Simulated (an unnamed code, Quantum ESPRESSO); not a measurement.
# Work function of Rh(111), 5 layers, part 3 of 5

How much energy does it take to lift an electron out of Rh(111), 5 layers, and how far do the settings matter?

Quantum ESPRESSO 7.5; plane-wave DFT, PBE, GBRV ultrasoft pseudopotentials; geometry and cross-check by the unnamed code with PAW datasets.

So far. Step 5 (Macroscopic average): Where the running mean is not flat inside, average.x's window, rounded to the grid, doesn't match the spacings there. Step 6 (Valence density): The density integrates to 75.000 electrons, as the 75 of the input ask.

### Step 7. Projections on atomic orbitals

Projections on atomic orbitals tell which layers and orbitals hold the states near the zero of energy.

File pdos.in:

```
&projwfc
  prefix = 'scf'
  outdir = './out'
  filpdos = 'pdos'
  Emin = -1.38
  Emax = 10.62
  DeltaE = 0.1
  ngauss = 0
  degauss = 0.01
/
```

Run with:

```bash
OMP_NUM_THREADS=1 mpirun -n 4 projwfc.x -in pdos.in > pdos.out
```

The program printed:

```text
[banner, memory and clock lines left out]
Program PROJWFC v.7.5 starts

          URL

     ./out/scf.save/

     IMPORTANT: XC functional enforced from input :
     Exchange-correlation= PBE
                           (   1   4   3   4   0   0   0)
     Any further DFT definition will be discarded
     Please, verify this is what you really want

     negative rho (up, down):  3.068E-01 0.000E+00

     Gaussian broadening (read from input): ngauss,degauss=   0    0.010000

     Calling projwave ....
     one sub-group per band group will be used

     linear algebra parallelized on   4 procs

  Problem Sizes
  natomwfc =           60
  nx       =           30
  nbnd     =           46
  nkstot   =           19
  npwx     =         1163
  nkb      =          115

     Atomic states used for projection
     (read from pseudopotential files):

     state #   1: atom   1 (Rh ), wfc  1 (l=1 m= 1)
     state #   2: atom   1 (Rh ), wfc  1 (l=1 m= 2)
     state #   3: atom   1 (Rh ), wfc  1 (l=1 m= 3)
     state #   4: atom   1 (Rh ), wfc  2 (l=2 m= 1)
     state #   5: atom   1 (Rh ), wfc  2 (l=2 m= 2)
     state #   6: atom   1 (Rh ), wfc  2 (l=2 m= 3)
     state #   7: atom   1 (Rh ), wfc  2 (l=2 m= 4)
     state #   8: atom   1 (Rh ), wfc  2 (l=2 m= 5)
     state #   9: atom   1 (Rh ), wfc  3 (l=0 m= 1)
     state #  10: atom   1 (Rh ), wfc  4 (l=1 m= 1)
     state #  11: atom   1 (Rh ), wfc  4 (l=1 m= 2)
     state #  12: atom   1 (Rh ), wfc  4 (l=1 m= 3)
     state #  13: atom   2 (Rh ), wfc  1 (l=1 m= 1)
     state #  14: atom   2 (Rh ), wfc  1 (l=1 m= 2)
     state #  15: atom   2 (Rh ), wfc  1 (l=1 m= 3)
     state #  16: atom   2 (Rh ), wfc  2 (l=2 m= 1)
     state #  17: atom   2 (Rh ), wfc  2 (l=2 m= 2)
     state #  18: atom   2 (Rh ), wfc  2 (l=2 m= 3)
     state #  19: atom   2 (Rh ), wfc  2 (l=2 m= 4)
     state #  20: atom   2 (Rh ), wfc  2 (l=2 m= 5)
     state #  21: atom   2 (Rh ), wfc  3 (l=0 m= 1)
     state #  22: atom   2 (Rh ), wfc  4 (l=1 m= 1)
     state #  23: atom   2 (Rh ), wfc  4 (l=1 m= 2)
     state #  24: atom   2 (Rh ), wfc  4 (l=1 m= 3)
     state #  25: atom   3 (Rh ), wfc  1 (l=1 m= 1)
     state #  26: atom   3 (Rh ), wfc  1 (l=1 m= 2)
     state #  27: atom   3 (Rh ), wfc  1 (l=1 m= 3)
     state #  28: atom   3 (Rh ), wfc  2 (l=2 m= 1)
     state #  29: atom   3 (Rh ), wfc  2 (l=2 m= 2)
     state #  30: atom   3 (Rh ), wfc  2 (l=2 m= 3)
     state #  31: atom   3 (Rh ), wfc  2 (l=2 m= 4)
     state #  32: atom   3 (Rh ), wfc  2 (l=2 m= 5)
     state #  33: atom   3 (Rh ), wfc  3 (l=0 m= 1)
     state #  34: atom   3 (Rh ), wfc  4 (l=1 m= 1)
     state #  35: atom   3 (Rh ), wfc  4 (l=1 m= 2)
     state #  36: atom   3 (Rh ), wfc  4 (l=1 m= 3)
     state #  37: atom   4 (Rh ), wfc  1 (l=1 m= 1)
     state #  38: atom   4 (Rh ), wfc  1 (l=1 m= 2)
     state #  39: atom   4 (Rh ), wfc  1 (l=1 m= 3)
     state #  40: atom   4 (Rh ), wfc  2 (l=2 m= 1)
     state #  41: atom   4 (Rh ), wfc  2 (l=2 m= 2)
     state #  42: atom   4 (Rh ), wfc  2 (l=2 m= 3)
     state #  43: atom   4 (Rh ), wfc  2 (l=2 m= 4)
     state #  44: atom   4 (Rh ), wfc  2 (l=2 m= 5)
     state #  45: atom   4 (Rh ), wfc  3 (l=0 m= 1)
     state #  46: atom   4 (Rh ), wfc  4 (l=1 m= 1)
     state #  47: atom   4 (Rh ), wfc  4 (l=1 m= 2)
     state #  48: atom   4 (Rh ), wfc  4 (l=1 m= 3)
     state #  49: atom   5 (Rh ), wfc  1 (l=1 m= 1)
     state #  50: atom   5 (Rh ), wfc  1 (l=1 m= 2)
     state #  51: atom   5 (Rh ), wfc  1 (l=1 m= 3)
     state #  52: atom   5 (Rh ), wfc  2 (l=2 m= 1)
     state #  53: atom   5 (Rh ), wfc  2 (l=2 m= 2)
     state #  54: atom   5 (Rh ), wfc  2 (l=2 m= 3)
     state #  55: atom   5 (Rh ), wfc  2 (l=2 m= 4)
     state #  56: atom   5 (Rh ), wfc  2 (l=2 m= 5)
     state #  57: atom   5 (Rh ), wfc  3 (l=0 m= 1)
     state #  58: atom   5 (Rh ), wfc  4 (l=1 m= 1)
     state #  59: atom   5 (Rh ), wfc  4 (l=1 m= 2)
     state #  60: atom   5 (Rh ), wfc  4 (l=1 m= 3)

[... projections of each state ...]
Lowdin Charges:

     Atom #   1: total charge =  14.9753, s =  0.3370,
     Atom #   1: total charge =  14.9753, p =  6.7805, pz=  2.1832, px=  2.2987, py=  2.2987,
     Atom #   1: total charge =  14.9753, d =  7.8578, dz2=  1.5509, dxz=  1.6486, dyz=  1.6486, dx2-y2=  1.5049, dxy=  1.5049,
     Atom #   2: total charge =  14.9983, s =  0.2858,
     Atom #   2: total charge =  14.9983, p =  6.9333, pz=  2.3169, px=  2.3082, py=  2.3082,
     Atom #   2: total charge =  14.9983, d =  7.7792, dz2=  1.5253, dxz=  1.5772, dyz=  1.5772, dx2-y2=  1.5497, dxy=  1.5497,
     Atom #   3: total charge =  14.9833, s =  0.2832,
     Atom #   3: total charge =  14.9833, p =  6.9099, pz=  2.3067, px=  2.3016, py=  2.3016,
     Atom #   3: total charge =  14.9833, d =  7.7901, dz2=  1.4755, dxz=  1.6029, dyz=  1.6029, dx2-y2=  1.5544, dxy=  1.5544,
     Atom #   4: total charge =  14.9983, s =  0.2858,
     Atom #   4: total charge =  14.9983, p =  6.9333, pz=  2.3169, px=  2.3082, py=  2.3082,
     Atom #   4: total charge =  14.9983, d =  7.7792, dz2=  1.5253, dxz=  1.5772, dyz=  1.5772, dx2-y2=  1.5497, dxy=  1.5497,
     Atom #   5: total charge =  14.9753, s =  0.3370,
     Atom #   5: total charge =  14.9753, p =  6.7805, pz=  2.1832, px=  2.2987, py=  2.2987,
     Atom #   5: total charge =  14.9753, d =  7.8578, dz2=  1.5509, dxz=  1.6486, dyz=  1.6486, dx2-y2=  1.5049, dxy=  1.5049,
     Spilling Parameter:   0.0009
```

Read from the output:

| Property | Result |
| --- | --- |
| spilling of the projection | 9.00e-4 |

Projected DOS an atom over height of the atomic layer and energy from the Fermi level. Columns are the atomic layers from the bottom up.

Ten even steps from '_' (0.00 states/eV) to '@' (2.46 states/eV), each cell a mean:
```
::......::
++**##**++
####++####
##++++++##
##++--++##
%%==##==%%
++==++==++
%%++==++%%
@@**##**@@
##%%%%%%##
==******==
++++**++++
==========
++**==**++
**%%++%%**
::##%%##::
..==++==..
__......__
__________
__________
__________
__________
```
Columns: height of the atomic layer (Å) from 7.99 to 16.8; rows upwards: energy from the Fermi level (eV) from -8.00 to 1.20.

The atomic orbitals miss 0.1 % of the occupied states; for empty states the projections can miss much more.

### Step 8. Ground state: open boundaries by the effective screening medium

The effective screening medium with bc1 puts vacuum on both sides and removes the images along the normal. The slab must sit about z = 0, symmetry is kept, and the .esm1 file holds the planar potential.

File esm.in:

```
&control
  prefix = 'esm'
  outdir = './out'
  pseudo_dir = './pseudo'
  calculation = 'scf'
  tprnfor = .true.
/
&system
  ibrav = 0
  nat = 5
  ntyp = 1
  ecutwfc = 40
  ecutrho = 200
  occupations = 'smearing'
  smearing = 'mv'
  degauss = 0.02
  assume_isolated = 'esm'
  esm_bc = 'bc1'
/
&electrons
  conv_thr = 1e-07
  mixing_beta = 0.4
  electron_maxstep = 120
  mixing_mode = 'local-TF'
/
ATOMIC_SPECIES
  Rh  102.9055  rh_pbe_v1.4.uspp.F.UPF
CELL_PARAMETERS angstrom
  2.68700576847903 -0.00000000002887 0.00000000000000
  1.34350288426451 2.32701525560373 0.00000000000000
  0.00000000000000 0.00000000000000 24.77572409170000
ATOMIC_POSITIONS crystal
  Rh  0.666666666667 0.666666666667 -0.177638047563
  Rh  0.000000000000 -0.000000000000 -0.089441463441
  Rh  0.333333333333 0.333333333333 0.000000014753
  Rh  0.666666666667 0.666666666667 0.089441479616
  Rh  0.000000000000 -0.000000000000 0.177638047563
K_POINTS automatic
  12 12 1 0 0 0
```

Run with:

```bash
OMP_NUM_THREADS=1 mpirun -n 4 pw.x -nk 4 -in esm.in > esm.out
```

The program printed:

```text
[banner, memory and clock lines left out]
Program PWSCF v.7.5 starts
[citation notice left out]

[...]
Message from routine setup:
[...]
bravais-lattice index     =            0
     lattice parameter (alat)  =       5.0777  a.u.
     unit-cell volume          =    1045.4200 (a.u.)^3
     number of atoms/cell      =            5
     number of atomic types    =            1
     number of electrons       =        75.00
     number of Kohn-Sham states=           46
     kinetic-energy cutoff     =      40.0000  Ry
     charge density cutoff     =     200.0000  Ry
     scf convergence threshold =      1.0E-07
     mixing beta               =       0.4000
     number of iterations used =            8  local-TF  mixing
     Exchange-correlation=  SLA  PW   PBX  PBC
                           (   1   4   3   4   0   0   0)

     Effective Screening Medium Method
     Boundary Conditions: Vacuum-Slab-Vacuum
     total charge in unit cell        =   0.0000
     grid points for fit at edges     =        4

[...]
PseudoPot. # 1 for Rh read from file:
     ./pseudo/rh_pbe_v1.4.uspp.F.UPF
     Pseudo is Ultrasoft + core correction, Zval = 15.0
     Generated by new atomic code, or converted to UPF format
     Using radial grid of  969 points,  7 beta functions with:
                l(1) =   0
                l(2) =   0
                l(3) =   1
                l(4) =   1
                l(5) =   2
                l(6) =   2
                l(7) =   2
     Q(r) pseudized with  8 coefficients,  rinner =    1.200   1.200   1.200
                                                       1.200   1.200

     atomic species   valence    mass     pseudopotential
     Rh               15.00   102.90550     Rh( 1.00)

     12 Sym. Ops., with inversion, found ( 6 have fractional translation)

[...]
number of k points=    19  Marzari-Vanderbilt smearing, width (Ry)=  0.0200
[...]
Dense  grid:    50119 G-vectors     FFT dimensions: (  24,  24, 216)

     Smooth grid:    35679 G-vectors     FFT dimensions: (  24,  24, 192)

     Initial potential from superposition of free atoms

     starting charge      72.4995, renormalised to      75.0000

     negative rho (up, down):  3.009E-01 0.000E+00
     Starting wfcs are   60 randomized atomic wfcs

     Self-consistent Calculation

     iteration #  1     ecut=    40.00 Ry     beta= 0.40
     Davidson diagonalization with overlap
     ethr =  1.00E-02,  avg # of iterations =  1.9

     negative rho (up, down):  3.051E-01 0.000E+00

     total energy              =    -855.88759283 Ry
     estimated scf accuracy    <       2.39019166 Ry

     iteration #  2     ecut=    40.00 Ry     beta= 0.40
[...]
negative rho (up, down):  3.151E-01 0.000E+00

[...]
total energy              =    -855.72682119 Ry
     estimated scf accuracy    <       0.91274413 Ry

     iteration #  3     ecut=    40.00 Ry     beta= 0.40
[...]
negative rho (up, down):  3.228E-01 0.000E+00

[...]
total energy              =    -855.70960051 Ry
     estimated scf accuracy    <       0.27673770 Ry

     iteration #  4     ecut=    40.00 Ry     beta= 0.40
[...]
negative rho (up, down):  3.220E-01 0.000E+00

[...]
total energy              =    -855.84617717 Ry
     estimated scf accuracy    <       0.06554909 Ry

     iteration #  5     ecut=    40.00 Ry     beta= 0.40
[...]
c_bands:  1 eigenvalues not converged
[...]
negative rho (up, down):  3.226E-01 0.000E+00

[...]
total energy              =    -855.87582725 Ry
     estimated scf accuracy    <       0.00555961 Ry

     iteration #  6     ecut=    40.00 Ry     beta= 0.40
[...]
c_bands:  1 eigenvalues not converged
     c_bands:  1 eigenvalues not converged
[...]
negative rho (up, down):  3.225E-01 0.000E+00

[...]
total energy              =    -855.87638639 Ry
     estimated scf accuracy    <       0.01343903 Ry

[...]
iteration # 16     ecut=    40.00 Ry     beta= 0.40
[...]
negative rho (up, down):  3.068E-01 0.000E+00

[...]
total energy              =    -855.88661914 Ry
     estimated scf accuracy    <       0.00000030 Ry

     iteration # 17     ecut=    40.00 Ry     beta= 0.40
[...]
negative rho (up, down):  3.068E-01 0.000E+00

[...]
total energy              =    -855.88662479 Ry
     estimated scf accuracy    <       0.00000049 Ry

     iteration # 18     ecut=    40.00 Ry     beta= 0.40
[...]
negative rho (up, down):  3.068E-01 0.000E+00

[...]
total energy              =    -855.88663533 Ry
     estimated scf accuracy    <       0.00000026 Ry

     iteration # 19     ecut=    40.00 Ry     beta= 0.40
[...]
negative rho (up, down):  3.068E-01 0.000E+00

[...]
End of self-consistent calculation

          k = 0.0000 0.0000 0.0000 (  4451 PWs)   bands (ev):

   -52.1863 -51.9801 -51.7195 -51.6343 -51.6343 -51.6169 -51.6169 -51.5547
   -51.5547 -51.3059 -51.2954 -51.2310 -51.2310 -51.2309 -51.2309 -12.7599
   -11.8944 -11.2073 -10.8798 -10.8337  -8.3845  -8.2832  -8.1976  -8.1976
    -8.0542  -8.0542  -7.9974  -7.9974  -7.8424  -7.6246  -7.6246  -7.5800
    -7.5800  -6.6290  -6.1578  -6.1578  -6.0493  -6.0493  -5.6110  -5.6110
    -5.0044  -5.0044  -4.8180  -4.6800  -4.6800  -4.1774

          k = 0.0000 0.0962 0.0000 (  4411 PWs)   bands (ev):

   -52.1739 -51.9762 -51.7344 -51.6711 -51.6451 -51.6420 -51.6262 -51.5928
   -51.5623 -51.3022 -51.2948 -51.2675 -51.2664 -51.2399 -51.2398 -12.5175
   -11.6607 -10.9956 -10.6538 -10.6191  -8.5611  -8.4911  -8.3459  -8.1156
    -8.0396  -8.0230  -7.9272  -7.9213  -7.8168  -7.6819  -7.5960  -7.4766
    -7.4044  -7.0861  -6.3596  -6.3380  -6.0093  -6.0068  -5.8356  -5.6270
    -5.6017  -4.9979  -4.9597  -4.6655  -3.7650  -2.9563

[...]
the Fermi energy is    -5.1713 ev

!    total energy              =    -855.88661023 Ry
     estimated scf accuracy    <       0.00000005 Ry
     smearing contrib. (-TS)   =       0.00048114 Ry
     internal energy E=F+TS    =    -855.88709136 Ry

     The total energy is F=E-TS. E is the sum of the following terms:
     one-electron contribution =   21561.43950952 Ry
     hartree contribution      =  -10785.24069945 Ry
     xc contribution           =    -149.60184379 Ry
     ewald contribution        =  -11482.48405765 Ry

     convergence has been achieved in  19 iterations

     negative rho (up, down):  3.068E-01 0.000E+00

     Forces acting on atoms (cartesian axes, Ry/au):

     atom    1 type  1   force =     0.00000000    0.00000000   -0.00035788
     atom    2 type  1   force =     0.00000000    0.00000000    0.00012458
     atom    3 type  1   force =     0.00000000    0.00000000    0.00000000
     atom    4 type  1   force =     0.00000000    0.00000000   -0.00012458
     atom    5 type  1   force =     0.00000000    0.00000000    0.00035788

     Total force =     0.000536     Total SCF correction =     0.000598
     SCF correction compared to forces is large: reduce conv_thr to get better values

[...]
```

This step gave:

```
free energy                                                    : -11644.9306 eV
Fermi energy                                                   : -5.171 eV
vacuum line at the lower end of the cell, over the Fermi level : 5.171 eV
vacuum line at the upper end of the cell, over the Fermi level : 5.171 eV
```

The potential energy, planar mean oscillates, so the rows of the table below give means over windows of 2.18 Å about each position, cut where the curve ends. Its maxima inside the range that stand out by 2 % of the span (Å: eV): -3.3: -0.675, -1.1: -0.656, 1.1: -0.656, 3.3: -0.675. Its minima: -4.4: -18.9, -2.2: -19.1, 0.0: -19.2, 2.2: -19.1, 4.4: -18.9.

Electrostatic potential energy of an electron; zero at the Fermi level. Table of potential energy, planar mean by z; means over each step:

```tsv
z (Å)	potential energy, planar mean (eV)
-11.30	5.17
-9.12	5.17
-6.94	4.94
-4.76	-8.69
-2.58	-9.97
-0.40	-9.88
1.78	-9.89
3.96	-9.76
6.14	3.13
8.32	5.16
10.50	5.17
```

The vacuum levels are read from the outermost 0.7 Å of the cell on either side.

The run needed 19 iterations to bring the estimated error under 1e-07 Ry; the largest force on any atom, held or free, is 0.01 eV/Å.

The upper level is 5.171 eV against 5.169 eV from the periodic run.

(Part 3 of 5 ends here.)

[Logs are printed without paths, hosts, clocks, repeated set-up lines and the standing remarks that a program may print on its own settings, such as how far it seeks lower states.]

[Hosts, paths, dates, database ids (printed as entryN), source tags and the programs' standing remarks are cut or masked in the printed files.]

[Maps of the electrostatic potential energy from the unnamed code leave out the sawtooth potential of an applied field or a dipole correction, so their vacuum need not be flat; planar profiles and work functions include it.]
